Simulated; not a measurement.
**Simulated STM of Ni(511)**

Aim: Tersoff-Hamann images and vacuum spectra of Ni(511).

Method: plane-wave DFT, PBE, built-in PAW, in the first sound run; inputs show where later runs differ.

**1. Set-up**

The cell holds 11 atoms: 11 Ni. Cell: a = 2.489 Å, b = 6.585 Å, c = 23.774 Å, α = 90.0°, β = 90.0°, γ = 100.9°. Vacuum lies along c.

**2. Relaxing the slab**

The structure is relaxed first, because levels and dipoles at a surface follow the positions of the outer atoms.

Input file input.yaml:

```yaml
crystal:
  lattice:
    - [2.48901587, 0.0, 0.0]
    - [-1.24450793, 6.46665292, 0.0]
    - [0.0, 0.0, 23.7742431585]
  atoms:
    - { symbol: Ni, position: [0.55555556, 0.11111111, 0.3575297831], spin: 0.7 }
    - { symbol: Ni, position: [0.74074074, 0.48148148, 0.3860238265], spin: 0.7 }
    - { symbol: Ni, position: [0.92592593, 0.85185185, 0.4145178699], spin: 0.7 }
    - { symbol: Ni, position: [0.11111111, 0.22222222, 0.4430119132], spin: 0.7 }
    - { symbol: Ni, position: [0.2962963, 0.59259259, 0.4715059566], spin: 0.7 }
    - { symbol: Ni, position: [0.48148148, 0.96296296, 0.5], spin: 0.7 }
    - { symbol: Ni, position: [0.66666667, 0.33333333, 0.5284940434], spin: 0.7 }
    - { symbol: Ni, position: [0.85185185, 0.7037037, 0.5569880868], spin: 0.7 }
    - { symbol: Ni, position: [0.03703704, 0.07407407, 0.5854821301], spin: 0.7 }
    - { symbol: Ni, position: [0.22222222, 0.44444444, 0.6139761735], spin: 0.7 }
    - { symbol: Ni, position: [0.40740741, 0.81481481, 0.6424702169], spin: 0.7 }
magnetization:
  spin_polarized: true
kpoints:
  mp_grid: { grid: [11, 5, 1] }
hamiltonian:
  xc: pbe
scf:
  occupations: { method: fermi_dirac, width: 0.1 }
  convergence: { dr2_threshold: 1.0e-08 }
efield:
  axis: 3
  dipole_correction: true
  ramp_position: 0.97
  ramp_width: 0.06
relax:
  f_tol: 0.015
  max_steps: 90
  constraints: [{ sites: [0, 1, 2] }]
output:
  write_potential: true
  write_density: true
  volumetric_format: npy
```

Run with:

```bash
$ dft run input.yaml --threads 8 --pin off --max-ram 12288MiB --backend cpu --events-out ev --progress --plain --runs-dir out
```

Numbers of over 12 decimals in the logs are rounded to 6 here.

What it wrote:

```text
Warning: crystal.symmetry: narrowed to the stabiliser of the k-point mesh — unitary ops 2 → 1; excluded 1 operation that carries a point of the 11×5×1 mesh (shift [0, 0, 0]) off the mesh (the run samples exactly the mesh kpoints.mp_grid names, as under crystal.symmetry.detect: false, and its converged state has the mesh's symmetry, not the crystal's; ε∞, the Born charges and the force constants of a linear response (`dielectric:` by the response, `phonons.method: dfpt`) are averaged over those of the crystal's operations that the state keeps within a tolerance, where `mesh_tensors`, `unaveraged_element` or `gamma_mean_max_change_ev_ang2` stands beside them; [rest of the remark cut]
Engine: dft, aarch64-unknown-linux-gnu
Pseudopotentials: kind: paw
Pseudopotential: Ni, paw, valence charge 18, recommended cutoff 420 eV (normal), Ni.paw
Functional definition: PBE
  parameter kappa = 0.804
  parameter beta = 0.066725
  exchange = pbe_x(kappa = kappa, mu = beta*pi^2/3)
  correlation = pbe_c(beta = beta)
Crystal: 11 atoms, lattice volume = 382.661 Å³
Basis set: ecut = 420 eV, 7391 PW (Γ), exchange–correlation on 36×90×320 points (8 copies of the dense FFT grid, shifted against one another)
Bands: 124, of which v1, the nominal top of the filled ones, is band 99 counted from 1 (98 counted from 0)
Symmetry: 1 space group operations
k-points: 28 of 55 (time reversal used)
Non-local potential: Ni, projectors of the file, l = 0: 3, l = 1: 2, l = 2: 3, l = 3: 1
PAW form: soft (Blöchl's): semilocal exchange-correlation on the pseudo side does not see the compensation charge
PAW one-centre angular grid: Ni, 590 points (default); XC on 64 Gauss nodes
Initial density: superposition of atomic densities (neutral atoms: chi_scale 0, normalization atom)
Starting moments: Σ|m| = 7.7 μB on 11 of 11 sites
Initial wavefunctions: pseudopotential atomic-orbital guess
Functional: x = pbe(κ = 0.804, μ = 0.219515), c = pbe(β = 0.066725)
SCF iter   1: F=—  HF=-64221.540992 eV  |F-HF|=—  |Δ(HF+E_count)|=         —  Δρ=2.34e-2 (↑1.57e-2 ↓2.34e-2)  dr2=1.10e1  dr2_m=7.05e-1  M=8.228 μB ∫|m|=8.593 μB  β_m=1.00  ethr=3.10e-3  p=-0.000 e·Å  D=-1.05e-14 V/Å  ΔV_dip=0.00 eV  dr2_dipole=3.32e-10  V_vac-E_F(+/−)=7.12/7.12 eV  ⟨swp⟩=9.9  Hψ=34142  notcnv=0  defer=397
Mixer restart at iter 1: flushing history
efield: sawtooth ramp at fractional position 0.9700 (set: `efield.ramp_position`, or a place that a band, a saddle search or an elastic batch's reference lends), width 0.0600; the density the first Hamiltonian is built on has a dipole p = -0.000 e·Å; the dipole correction subtracts the counter field D = -1.05e-14 V/Å, which shifts the + side's vacuum level by +0.00 eV against the − side's; the planar-averaged density in the ramp window peaks in size at 7.9e-7 e/Å³
preconditioner: auto → LDOS  [metal: Δε(μ)=0.002 eV  Ē_g=6.963 eV  σ=0.100 eV  W_gap=0.01  n_scr=74 (ndim 8)  ℏωp=19.9 eV  f_vac=0.614  D(μ)=23.58/eV (n_scr^D=262)]
spin=Collinear: LDOS preconditioning applied to the charge; magnetization (m = ρ↑ − ρ↓) channel mixes plain (no charge-response kernel on spin).
SCF iter   2: F=—  HF=-64223.343618 eV  |F-HF|=—  |Δ(HF+E_count)|=    1.80e0  Δρ=1.40e-2 (↑1.40e-2 ↓1.09e-2)  dr2=2.50e0  dr2_m=1.74e-2  M=8.115 μB ∫|m|=8.842 μB  β_m=0.33  ethr=3.10e-3  p=-0.000 e·Å  D=-1.58e-4 V/Å  ΔV_dip=0.00 eV  dr2_dipole=1.11e-5  V_vac-E_F(+/−)=6.10/6.10 eV  ⟨swp⟩=2.1  Hψ=11617  notcnv=0  defer=553
density mixer auto → msr1: a metal under ldos (density of states about μ 3.93 of a free-electron gas's, 74 screened modes)
SCF iter   3: F=—  HF=-64227.477367 eV  |F-HF|=—  |Δ(HF+E_count)|=    4.13e0  Δρ=5.60e-3 (↑5.60e-3 ↓4.96e-3)  dr2=4.82e-1  dr2_m=8.37e-3  M=8.111 μB ∫|m|=8.902 μB  β_m=0.46  ethr=1.26e-3  p=-0.000 e·Å  D=-9.66e-5 V/Å  ΔV_dip=0.00 eV  dr2_dipole=7.63e-6  V_vac-E_F(+/−)=5.60/5.59 eV  ⟨swp⟩=2.8  Hψ=11131  notcnv=0  defer=545
SCF iter   4: F=—  HF=-64231.252074 eV  |F-HF|=—  |Δ(HF+E_count)|=    3.77e0  Δρ=6.36e-3 (↑4.85e-3 ↓6.36e-3)  dr2=3.13e-1  dr2_m=6.31e-3  M=7.924 μB ∫|m|=8.877 μB  β_m=0.73  ethr=2.43e-4  p=0.000 e·Å  D=3.10e-5 V/Å  ΔV_dip=-0.00 eV  dr2_dipole=2.20e-7  V_vac-E_F(+/−)=5.04/5.05 eV  ⟨swp⟩=2.4  Hψ=11257  notcnv=0  defer=549
SCF iter   5: F=—  HF=-64232.451970 eV  |F-HF|=—  |Δ(HF+E_count)|=    1.20e0  Δρ=4.38e-3 (↑3.03e-3 ↓4.38e-3)  dr2=1.30e-1  dr2_m=5.61e-3  M=7.656 μB ∫|m|=8.702 μB  β_m=0.67  ethr=1.58e-4  p=-0.000 e·Å  D=-7.92e-5 V/Å  ΔV_dip=0.00 eV  dr2_dipole=6.13e-6  V_vac-E_F(+/−)=4.78/4.77 eV  ⟨swp⟩=2.9  Hψ=14044  notcnv=0  defer=545
SCF iter   6: F=—  HF=-64232.437819 eV  |F-HF|=—  |Δ(HF+E_count)|=         —  Δρ=3.70e-3 (↑9.56e-4 ↓3.70e-3)  dr2=4.65e-2  dr2_m=1.51e-2  M=7.476 μB ∫|m|=8.499 μB  β_m=0.67  ethr=6.55e-5  p=0.000 e·Å  D=5.90e-5 V/Å  ΔV_dip=-0.00 eV  dr2_dipole=8.58e-7  V_vac-E_F(+/−)=4.79/4.79 eV  ⟨swp⟩=2.3  Hψ=11454  notcnv=0  defer=569
SCF iter   7: F=—  HF=-64232.433342 eV  |F-HF|=—  |Δ(HF+E_count)|=   4.48e-3  Δρ=1.62e-3 (↑9.92e-4 ↓1.62e-3)  dr2=1.27e-2  dr2_m=1.79e-3  M=7.484 μB ∫|m|=8.503 μB  β_m=0.70  ethr=2.35e-5  p=-0.000 e·Å  D=-6.29e-6 V/Å  ΔV_dip=0.00 eV  dr2_dipole=2.72e-7  V_vac-E_F(+/−)=4.72/4.72 eV  ⟨swp⟩=2.2  Hψ=10061  notcnv=0  defer=567
SCF iter   8: F=—  HF=-64232.432477 eV  |F-HF|=—  |Δ(HF+E_count)|=   8.65e-4  Δρ=9.48e-4 (↑5.51e-4 ↓9.48e-4)  dr2=5.82e-3  dr2_m=2.16e-4  M=7.476 μB ∫|m|=8.487 μB  β_m=0.60  ethr=6.39e-6  p=0.000 e·Å  D=4.23e-5 V/Å  ΔV_dip=-0.00 eV  dr2_dipole=9.38e-7  V_vac-E_F(+/−)=4.71/4.71 eV  ⟨swp⟩=2.0  Hψ=10347  notcnv=0  defer=568
SCF iter   9: F=—  HF=-64232.432541 eV  |F-HF|=—  |Δ(HF+E_count)|=   6.43e-5  Δρ=1.93e-4 (↑1.28e-4 ↓1.93e-4)  dr2=2.07e-4  dr2_m=4.60e-5  M=7.470 μB ∫|m|=8.484 μB  β_m=0.67  ethr=2.94e-6  p=-0.000 e·Å  D=-4.00e-6 V/Å  ΔV_dip=0.00 eV  dr2_dipole=6.76e-8  V_vac-E_F(+/−)=4.69/4.69 eV  ⟨swp⟩=2.0  Hψ=10209  notcnv=0  defer=567
SCF iter  10: F=—  HF=-64232.432557 eV  |F-HF|=—  |Δ(HF+E_count)|=   1.57e-5  Δρ=1.34e-4 (↑8.40e-5 ↓1.34e-4)  dr2=7.37e-5  dr2_m=1.71e-5  M=7.466 μB ∫|m|=8.483 μB  β_m=0.65  ethr=1.05e-7  p=0.000 e·Å  D=1.63e-5 V/Å  ΔV_dip=-0.00 eV  dr2_dipole=5.55e-11  V_vac-E_F(+/−)=4.68/4.68 eV  ⟨swp⟩=3.4  Hψ=15694  notcnv=0  defer=567
SCF iter  11: F=—  HF=-64232.432564 eV  |F-HF|=—  |Δ(HF+E_count)|=   6.97e-6  Δρ=5.94e-5 (↑5.94e-5 ↓5.22e-5)  dr2=2.47e-5  dr2_m=2.10e-6  M=7.466 μB ∫|m|=8.484 μB  β_m=0.58  ethr=3.72e-8  p=-0.000 e·Å  D=-1.72e-5 V/Å  ΔV_dip=0.00 eV  dr2_dipole=6.00e-7  V_vac-E_F(+/−)=4.68/4.68 eV  ⟨swp⟩=2.0  Hψ=10518  notcnv=0  defer=567
[...]
SCF iter   6: F=—  HF=-64232.510387 eV  |F-HF|=—  |Δ(HF+E_count)|=   1.18e-5  Δρ=2.84e-5 (↑2.36e-5 ↓2.84e-5)  dr2=6.99e-6  dr2_m=1.02e-6  M=7.426 μB ∫|m|=8.436 μB  β_m=0.58  ethr=6.68e-9  p=-0.007 e·Å  D=-3.12e-3 V/Å  ΔV_dip=0.07 eV  dr2_dipole=6.57e-10  V_vac-E_F(+/−)=4.74/4.67 eV  ⟨swp⟩=2.0  Hψ=9878  notcnv=0  defer=592
SCF iter   7: F=—  HF=-64232.510390 eV  |F-HF|=—  |Δ(HF+E_count)|=   3.04e-6  Δρ=1.46e-5 (↑1.34e-5 ↓1.46e-5)  dr2=1.48e-6  dr2_m=5.16e-7  M=7.426 μB ∫|m|=8.435 μB  β_m=0.71  ethr=3.53e-9  p=-0.007 e·Å  D=-3.16e-3 V/Å  ΔV_dip=0.08 eV  dr2_dipole=1.73e-7  V_vac-E_F(+/−)=4.74/4.67 eV  ⟨swp⟩=2.0  Hψ=9895  notcnv=0  defer=592
SCF iter   8: F=—  HF=-64232.510392 eV  |F-HF|=—  |Δ(HF+E_count)|=   1.76e-6  Δρ=1.38e-5 (↑1.15e-5 ↓1.38e-5)  dr2=1.25e-6  dr2_m=1.15e-7  M=7.425 μB ∫|m|=8.434 μB  β_m=0.56  ethr=7.49e-10  p=-0.007 e·Å  D=-3.19e-3 V/Å  ΔV_dip=0.08 eV  dr2_dipole=5.92e-10  V_vac-E_F(+/−)=4.74/4.67 eV  ⟨swp⟩=2.7  Hψ=14960  notcnv=0  defer=592
SCF iter   9: F=—  HF=-64232.510391 eV  |F-HF|=—  |Δ(HF+E_count)|=   1.92e-7  Δρ=3.47e-6 (↑3.14e-6 ↓3.47e-6)  dr2=1.83e-7  dr2_m=2.03e-8  M=7.425 μB ∫|m|=8.434 μB  β_m=0.48  ethr=6.30e-10  p=-0.007 e·Å  D=-3.20e-3 V/Å  ΔV_dip=0.08 eV  dr2_dipole=3.57e-8  V_vac-E_F(+/−)=4.74/4.67 eV  ⟨swp⟩=2.1  Hψ=10824  notcnv=0  defer=592
SCF iter  10: F=—  HF=-64232.510391 eV  |F-HF|=—  |Δ(HF+E_count)|=   1.29e-8  Δρ=2.54e-6 (↑2.54e-6 ↓1.63e-6)  dr2=1.98e-8  dr2_m=8.35e-9  M=7.425 μB ∫|m|=8.434 μB  β_m=0.47  ethr=9.25e-11  p=-0.007 e·Å  D=-3.20e-3 V/Å  ΔV_dip=0.08 eV  dr2_dipole=9.48e-12  V_vac-E_F(+/−)=4.74/4.67 eV  ⟨swp⟩=2.0  Hψ=9599  notcnv=0  defer=592
SCF iter  11: F=—  HF=-64232.510391 eV  |F-HF|=—  |Δ(HF+E_count)|=   8.42e-9  Δρ=1.30e-6 (↑1.30e-6 ↓1.13e-6)  dr2=1.79e-9  dr2_m=4.67e-9  M=7.425 μB ∫|m|=8.434 μB  β_m=0.67  ethr=1.00e-11  p=-0.007 e·Å  D=-3.20e-3 V/Å  ΔV_dip=0.08 eV  dr2_dipole=2.23e-10  V_vac-E_F(+/−)=4.74/4.67 eV  ⟨swp⟩=2.3  Hψ=11421  notcnv=0  defer=592
SCF iter  12: F=—  HF=-64232.510392 eV  |F-HF|=—  |Δ(HF+E_count)|=   2.66e-8  Δρ=7.78e-7 (↑7.78e-7 ↓6.93e-7)  dr2=3.83e-9  dr2_m=1.25e-9  M=7.425 μB ∫|m|=8.434 μB  β_m=0.76  ethr=1.00e-12  p=-0.007 e·Å  D=-3.20e-3 V/Å  ΔV_dip=0.08 eV  dr2_dipole=9.29e-10  V_vac-E_F(+/−)=4.74/4.67 eV  ⟨swp⟩=2.8  Hψ=13534  notcnv=0  defer=592
SCF iter  13: F=—  HF=-64232.510392 eV  |F-HF|=—  |Δ(HF+E_count)|=   3.70e-9  Δρ=1.02e-6 (↑4.00e-7 ↓1.02e-6)  dr2=1.28e-8  dr2_m=4.61e-10  M=7.425 μB ∫|m|=8.434 μB  β_m=0.66  ethr=1.00e-12  p=-0.007 e·Å  D=-3.20e-3 V/Å  ΔV_dip=0.08 eV  dr2_dipole=3.21e-9  V_vac-E_F(+/−)=4.74/4.67 eV  ⟨swp⟩=2.4  Hψ=12306  notcnv=0  defer=592
SCF iter  14: F=-64232.510392 eV  HF=-64232.510392 eV  |F-HF|=1.89e-9  |Δ(HF+E_count)|=   2.86e-9  Δρ=4.59e-7 (↑2.25e-7 ↓4.59e-7)  dr2=2.04e-9  dr2_m=1.12e-10  M=7.425 μB ∫|m|=8.434 μB  ethr=1.00e-12  p=-0.007 e·Å  D=-3.20e-3 V/Å  ΔV_dip=0.08 eV  dr2_dipole=4.21e-10  V_vac-E_F(+/−)=4.74/4.67 eV  ⟨swp⟩=6.0  Hψ=44140  notcnv=0
SCF 4 converged in 14 iterations: F = -64232.510392 eV  dr2 = 2.04e-9
relax step   4: F+E_penalty+E_count = -64232.51039151 eV  Δ(F+E_penalty+E_count) = -1.005e-3 eV  max|allowed force component| = 4.712e-3 eV/Å  Δτ_max = 0.0173 Å  (14 SCF iters, accepted)
NSCF: frozen V_eff on 28 k-points
the band table was solved once a step of the walk had ended and its energy, with any forces and stress, was formed, with the checks that follow a solve (36534 applications of the Hamiltonian). They found nothing against the state; the energy, forces and stress were not computed again (output.eigenvalues in the input reference)
WARN: The output density's exchange-correlation potential varies sharply where the density is thin. Do not read a vacuum level from v_tot or v_xc, or from such a field of the output density. On a cell that repeats whose density bears no net charge and no dipole along the vacuum's axis use v_es (v_loc + v_h of the components); under efield.dipole_correction with no amplitude use v_es + v_field, which holds any externa [...]
SCF converged after 14 iterations
Magnetization: 7.4247 μB (102.7124 up, 95.2876 down)
Absolute magnetization: 8.4418 μB (∫|ρ↑−ρ↓|, with the PAW one-centre terms)
Spin contamination: 0.1036 ħ² per cell (⟨S²⟩ above its minimum at these occupations)
Per-site moments (μB) at R_I (Å): [(0.763848, 1.006883), (0.757063, 1.009555), (0.715743, 1.010827), (0.684545, 1.006883), (0.652584, 1.009555), (0.722796, 1.009818), (0.652592, 1.008915), (0.678539, 0.993187), (0.712618, 1.000901), (0.754752, 1.008385), (0.755978, 0.993187)]
Free energy (F): -64232.510392 eV
Harris-Foulkes:  -64232.510392 eV  (|F-HF|=1.89e-9)
Internal energy: -64231.872974 eV  (E = F + TS)
E sigma→0 (E₀):  -64232.191683 eV
Entropy (-TS):   -0.637417 eV (-57.947 meV/atom)
Fermi energy:    2.501084 eV
Dipole field:    D = -0.003177 V/Å  (p = -0.006719 e·Å, saw-weighted, corrected)
Work function:   Φ+ = 4.7427 eV   Φ− = 4.6671 eV
Levels:          The Fermi level and band energies are counted from a zero that moves with the ramp; work functions are not
--- Per-component energies (eV) ---
  E_band       = -6194.839638
  E_kinetic    = 3097.806208
  E_local      = -455521.246257  (includes V_loc(G=0)·N_el)
  E_nonlocal   = 7012.930769
  E_hartree    = 223106.791467
  E_xc         = -923.148406
  E_vxc        = -1189.498690  (∫ρ·V_xc dr)
  E_paw        = -17943.929584  (= ΣΔE_a)
  E_vpaw       = -5808.394081  (= ΣTr[D̂ρ^β])
  E_aug_tail   = 0.005931  (compensation charges beyond the density's cutoff)
  E_efield     = 0.000011  (sawtooth field / dipole correction)
  E_vefield    = -0.027037  (∫n·V_field dr)
  E_ewald      = 176938.916888
  E_smearing   = -0.637417  (= −TS)
  E_closure    = 0.000000  (closes the sum)
  Σ components = -64232.510392   (vs F -64232.510392, Δ=0.00e0)
--- Forces (eV/Å), atoms counted from 1 ---
  atom   1  Ni    -0.00009283    -0.00096524     0.40458330
  atom   2  Ni    -0.00018033    -0.05159093     0.01776396
  atom   3  Ni     0.00017965     0.05377077    -0.41841530
  atom   4  Ni    -0.00002245     0.00185632     0.00021353
  atom   5  Ni    -0.00008933    -0.00137887    -0.00246520
  atom   6  Ni     0.00000211    -0.00264626    -0.00471241
  atom   7  Ni     0.00006768     0.00016116     0.00357446
  atom   8  Ni     0.00007802     0.00090151     0.00009936
  atom   9  Ni     0.00000774    -0.00152594     0.00076444
  atom  10  Ni     0.00008302    -0.00085077     0.00116961
  atom  11  Ni    -0.00003330     0.00227033    -0.00259832
  max |Σ_I F_I| component: 2.26e-5 eV/Å
--- Band table (eV; the first three rows and the last of 56) ---
  k-point 0 ↑: bands = [... 95 lower, 1.6116, 1.7461, 1.7690, 1.8464, 1.8999, 1.9211, 1.9413, 1.9463, ... 21 higher]
  k-point 1 ↑: bands = [... 95 lower, 1.6591, 1.7368, 1.7849, 1.8233, 1.8546, 1.8819, 1.9179, 1.9556, ... 21 higher]
  k-point 2 ↑: bands = [... 95 lower, 1.6807, 1.7367, 1.7909, 1.8013, 1.8668, 1.8755, 1.8842, 1.9130, ... 21 higher]
  k-point 27 ↓: bands = [... 95 lower, 2.7323, 2.7707, 2.9455, 2.9564, 3.3145, 3.4216, 4.0279, 4.6487, ... 21 higher]
--- Relaxed structure (4 steps of the walk, 4 accepted, 0 SCFs on fresh bases) ---
  F+E_penalty+E_count = -64232.51039151 eV   max|allowed force component| = 4.712e-3 eV/Å
  atoms:
    - { symbol: Ni, position: [0.555555555, 0.111111, 0.357530] }
    - { symbol: Ni, position: [0.740741, 0.48148148, 0.386024] }
    - { symbol: Ni, position: [0.925925925, 0.851852, 0.414518] }
    - { symbol: Ni, position: [0.111847, 0.223651, 0.440381] }
    - { symbol: Ni, position: [0.297340, 0.594540, 0.469164] }
    - { symbol: Ni, position: [0.483316, 0.966408, 0.499448] }
    - { symbol: Ni, position: [0.665772, 0.331165, 0.527004] }
    - { symbol: Ni, position: [0.851947, 0.703424, 0.554405] }
    - { symbol: Ni, position: [0.040168, 0.079889, 0.586264] }
    - { symbol: Ni, position: [0.224451, 0.448323, 0.609644] }
    - { symbol: Ni, position: [0.407257, 0.813992, 0.635720] }
```

Elapsed: 9.3 min, on 8 threads of Arm Neoverse N1, shared host; peak memory 3 GiB; 72 min of CPU time.

The steps of the relaxation:

| step | energy less that of the first step (eV) | largest force component (eV/Å) |
| --- | --- | --- |
| 1 | 0.0000 | 0.6197 |
| 2 | -0.0438 | 0.3935 |
| 3 | -0.0768 | 0.0581 |
| 4 | -0.0778 | 0.0047 |

The atoms that moved most (Å):

| atom | dx | dy | dz | length |
| --- | --- | --- | --- | --- |
| Ni11 | 0.001 | -0.005 | -0.160 | 0.161 |
| Ni10 | 0.001 | 0.025 | -0.103 | 0.106 |
| Ni4 | 0.000 | 0.009 | -0.063 | 0.063 |
| Ni8 | 0.001 | -0.002 | -0.061 | 0.061 |
| Ni5 | 0.000 | 0.013 | -0.056 | 0.057 |
| Ni9 | 0.001 | 0.038 | 0.019 | 0.042 |
| Ni7 | 0.000 | -0.014 | -0.035 | 0.038 |
| Ni6 | 0.000 | 0.022 | -0.013 | 0.026 |

Numbers from this step:

- energy at zero smearing: -64232.1917 eV
- total moment: 7.425 μB
- work function, upper face: 4.743 eV
- work function, lower face: 4.667 eV
- dipole along the normal: -0.006719 e·Å
- step between the vacuum levels: 0.07555 eV

Site moment by atom:

| atom | site moment (μB) |
| --- | --- |
| Ni1 | 0.764 |
| Ni2 | 0.757 |
| Ni3 | 0.716 |
| Ni4 | 0.685 |
| Ni5 | 0.653 |
| Ni6 | 0.723 |
| Ni7 | 0.653 |
| Ni8 | 0.679 |
| Ni9 | 0.713 |
| Ni10 | 0.755 |
| Ni11 | 0.756 |

The relaxation took 4 steps and lowered the energy by 0.078 eV; the largest force on the free atoms ends at 0.0047 eV/Å.

The work function of the upper face is 4.74 eV.

(Part 1 of 3 ends here.)

[Logs are printed without paths, hosts, clocks, repeated set-up lines and the standing remarks that a program may print on its own settings, such as how far it seeks lower states.]

[Hosts, paths, dates, database ids (printed as entryN), source tags and the programs' standing remarks are cut or masked in the printed files.]
